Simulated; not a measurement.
# How many bands does the GW gap of TeMoS (2H monolayer (Janus)) need?

How do accuracy and time trade against each other in G0W0 on TeMoS (2H monolayer (Janus))?

Main program and level: unnamed code; G0W0 on PBE, plane waves, PAW.

Most raw output is cut from this account.

## (1) The structure

The cell holds 3 atoms: 1 Mo, 1 S and 1 Te. Cell: a = 3.367 Å, b = 3.367 Å, c = 30.000 Å, α = 90.0°, β = 90.0°, γ = 120.0°. Vacuum lies along c.

The structure was relaxed with PBE. The runs that relaxed it are not among those shown. Spin-orbit coupling is left out unless a step names it. The default PAW set here is soft_2. Its files were made with PBE. The Coulomb interaction is cut off across the vacuum.

## (2) 126 empty bands, screening to 33 eV

Now the one-shot GW correction: screening in the RPA, then the self-energy of the levels asked for.

input.yaml reads:

```yaml
crystal:
  lattice:
    - [3.3671754282, 0.0, 0.0]
    - [-1.6835877141, 2.9160594598, 0.0]
    - [0.0, 0.0, 30.0]
  atoms:
    - { symbol: Mo, position: [0.3333333333, 0.6666666667, 0.5072013274] }
    - { symbol: S, position: [0.6666666667, 0.3333333333, 0.5562519844] }
    - { symbol: Te, position: [0.6666666667, 0.3333333333, 0.4437480156] }
  periodic: [true, true, false]
kpoints:
  mp_grid: { grid: [9, 9, 1] }
hamiltonian:
  xc: pbe
scf:
  occupations: { method: fixed }
gw:
  n_empty_bands: 126
  ecut_chi: 33.0
  qp_bands: [v2, c2]
  qp_kpoints: band_edges
  screening: { model: contour_deformation }
```

Command:

```bash
dft run input.yaml --threads 3 --pin off --max-ram 92160MiB --backend cuda --events-out ev --progress --plain --runs-dir out --devices 1 --max-vram 13GiB
```

Wall time 33 s (1 × NVIDIA H100 80GB HBM3 (shared by 6 runs) with 3 threads of AMD EPYC 7R13 (Zen 3), shared host); peak memory 1.3 GiB; 43 s of CPU time.

This step gave:

| Item | Value |
| --- | --- |
| bands summed | 144 |
| plane waves in the screening matrix | 143 |
| q-points in the mesh | 81 |
| G0W0 gap on the mesh | 1.749 eV |
| k of the valence top | 0, 0, 0 |
| k of the conduction bottom | 0.3333, 0.3333, 0 |
| starting gap on the mesh | 0.9997 eV |
| Z at the valence top | 0.7098 |
| Z at the conduction bottom | 0.7048 |
| least direct G0W0 gap on the computed points | 2.011 eV |

The gap on the mesh goes from 1.00 eV to 1.75 eV, a correction of +0.75 eV. Between the two edge states, bare exchange in place of the xc potential would open the gap by 5.10 eV, and correlation takes back 4.35 eV.

## (3) 358 empty bands, screening to 66 eV

Another rung: the empty bands reach about as high as the screening cutoff, so the two stay in balance.

input.yaml, as its differences from that of step 2:

```diff
@@ -17,4 +17,4 @@
 gw:
-  n_empty_bands: 126
-  ecut_chi: 33.0
+  n_empty_bands: 358
+  ecut_chi: 66.0
   qp_bands: [v2, c2]
```

Wall time 71 s (1 × NVIDIA H100 80GB HBM3 (shared by 6 runs) with 3 threads); peak memory 1.9 GiB.

Numbers from this step:

- bands summed: 376
- plane waves in the screening matrix: 351
- q-points in the mesh: 81
- G0W0 gap on the mesh: 1.712 eV
- k of the valence top: 0, 0, 0
- k of the conduction bottom: 0.3333, 0.3333, 0
- starting gap on the mesh: 0.9997 eV
- Z at the valence top: 0.7007
- Z at the conduction bottom: 0.6948
- least direct G0W0 gap on the computed points: 2.005 eV

Against the run with 9×9×1 mesh, 126 empty bands, screening to 33 eV, the gap moves by −0.04 eV.

## (4) 771 empty bands, screening to 110 eV

input.yaml, as its differences from that of step 3:

```diff
@@ -16,5 +16,6 @@
   occupations: { method: fixed }
+  convergence: { dr2_threshold: 1.0e-10 }
 gw:
-  n_empty_bands: 358
-  ecut_chi: 66.0
+  n_empty_bands: 771
+  ecut_chi: 110.0
   qp_bands: [v2, c2]
```

The job ended after 5.1 min (1 × NVIDIA H100 80GB HBM3 (shared by 6 runs) with 3 threads; peak memory 3.4 GiB).

This step gave:

```
bands summed                                 : 789
plane waves in the screening matrix          : 741
G0W0 gap on the mesh                         : 1.718 eV
k of the valence top                         : 0, 0, 0
k of the conduction bottom                   : 0.3333, 0.3333, 0
starting gap on the mesh                     : 0.9997 eV
least direct G0W0 gap on the computed points : 2.007 eV
```

Against the run with 9×9×1 mesh, 358 empty bands, screening to 66 eV, the gap moves by +0.006 eV.

## (5) Changing the k mesh: 6×6×1 mesh, 358 empty bands, screening to 66 eV

Only the mesh changes. It samples the long-range screening, which converges on its own terms. Bands and cutoff differ from the step before, so it is read against an earlier run that matches them.

input.yaml, the sections that differ from step 4:

```yaml
kpoints:
  mp_grid: { grid: [6, 6, 1] }
scf:
  occupations: { method: fixed }
gw:
  n_empty_bands: 358
  ecut_chi: 66.0
  qp_bands: [v2, c2]
  qp_kpoints: band_edges
  screening: { model: contour_deformation }
# crystal, hamiltonian: as in step 4
```

The job ended after 42 s (1 × NVIDIA H100 80GB HBM3 (shared by 6 runs) with 3 threads; peak memory 1.6 GiB).

This step gave:

- bands summed: 376
- plane waves in the screening matrix: 351
- G0W0 gap on the mesh: 1.701 eV
- k of the valence top: 0, 0, 0
- k of the conduction bottom: 0.3333, 0.3333, 0
- starting gap on the mesh: 0.9995 eV
- least direct G0W0 gap on the computed points: 1.998 eV

Against the run with 9×9×1 mesh, 358 empty bands, screening to 66 eV, the gap moves by −0.011 eV.

## (6) Changing the k mesh: 3×3×1 mesh, 358 empty bands, screening to 66 eV

input.yaml, as its differences from that of step 5:

```diff
@@ -11,3 +11,3 @@
 kpoints:
-  mp_grid: { grid: [6, 6, 1] }
+  mp_grid: { grid: [3, 3, 1] }
 hamiltonian:
```

Elapsed: 18 s, on 1 × NVIDIA H100 80GB HBM3 (shared by 6 runs) with 3 threads; peak memory 1.3 GiB; 18 s of CPU time.

This step gave:

```
bands summed                                 : 376
plane waves in the screening matrix          : 351
G0W0 gap on the mesh                         : 1.612 eV
k of the valence top                         : 0, 0, 0
k of the conduction bottom                   : 0.3333, 0.3333, 0
starting gap on the mesh                     : 1.031 eV
least direct G0W0 gap on the computed points : 1.871 eV
```

Against the run with 6×6×1 mesh, 358 empty bands, screening to 66 eV, the gap moves by −0.09 eV, while the start moved by +0.03 eV.

## (7) Convergence and cost

Times are wall times on 1 × NVIDIA H100 80GB HBM3 (shared by 6 runs) with 3 threads of AMD EPYC 7R13 (Zen 3), shared host, good to a factor of about two.

```csv
mesh,files,frequency,bands summed,cutoff (eV),start (eV),G0W0 (eV),time,host memory (GiB)
9×9×1,default PAW,contour deformation,144,33,1.000,1.749,33 s,1.3
9×9×1,default PAW,contour deformation,376,66,1.000,1.712,71 s,1.9
9×9×1,default PAW,contour deformation,789,110,1.000,1.718,5.1 min,3.4
6×6×1,default PAW,contour deformation,376,66,1.000,1.701,42 s,1.6
3×3×1,default PAW,contour deformation,376,66,1.031,1.612,18 s,1.3
```

How the two edges are built up, in eV (the quasiparticle level is the starting level plus Σx plus Σc less Vxc):

```csv
run,edge,start,Σx,Σc,Vxc,Z,QP
144 bands,valence top,-5.11,-18.00,1.19,-17.16,0.71,-4.76
144 bands,conduction bottom,-4.11,-15.71,-3.16,-19.97,0.70,-3.01
376 bands,valence top,-5.11,-18.00,0.84,-17.16,0.70,-5.11
376 bands,conduction bottom,-4.11,-15.71,-3.55,-19.97,0.69,-3.40
789 bands,valence top,-5.11,-18.00,0.64,-17.16,0.70,-5.31
789 bands,conduction bottom,-4.11,-15.71,-3.74,-19.97,0.69,-3.59
```

## (8) Summary of results

```json
{"144 bands, 33 eV": "1.749 eV", "376 bands, 66 eV": "1.712 eV", "789 bands, 110 eV": "1.718 eV", "mesh and start": "9×9×1, PBE"}
```

What this shows: From 144 to 789 bands the gap moves by −0.03 eV while the time grows 9.3-fold. Σc changes by −0.55 eV at the valence top and −0.59 eV at the conduction bottom, so the levels themselves move more than the gap between them. The gap turns back along the series, so no limit is drawn from it. On the 6×6×1 mesh in place of 9×9×1 the gap differs by −0.01 eV, of which −0.0001 eV is already in the start. On the 3×3×1 mesh in place of 9×9×1 the gap differs by −0.10 eV, of which +0.03 eV is already in the start. The mesh in the plane is coarse for a sheet; gap and any exciton binding can still move on denser ones. The many-body steps are scalar-relativistic: spin-orbit coupling is not in them.

[Paths, hosts, dates, memory and timing lines, banners, echoed tables and standing remarks are left out of the program output.]

[Logs are printed without paths, hosts, clocks, repeated set-up lines and the standing remarks that a program may print on its own settings, such as how far it seeks lower states.]

[Runs of the session that timed out or met a known fault of the program may be left out.]

[Cells called generated may have been cut or substituted from an entry of the Crystallography Open Database or the Materials Project.]

[Hosts, paths, dates, database ids (printed as entryN), source tags and the programs' standing remarks are cut or masked in the printed files.]
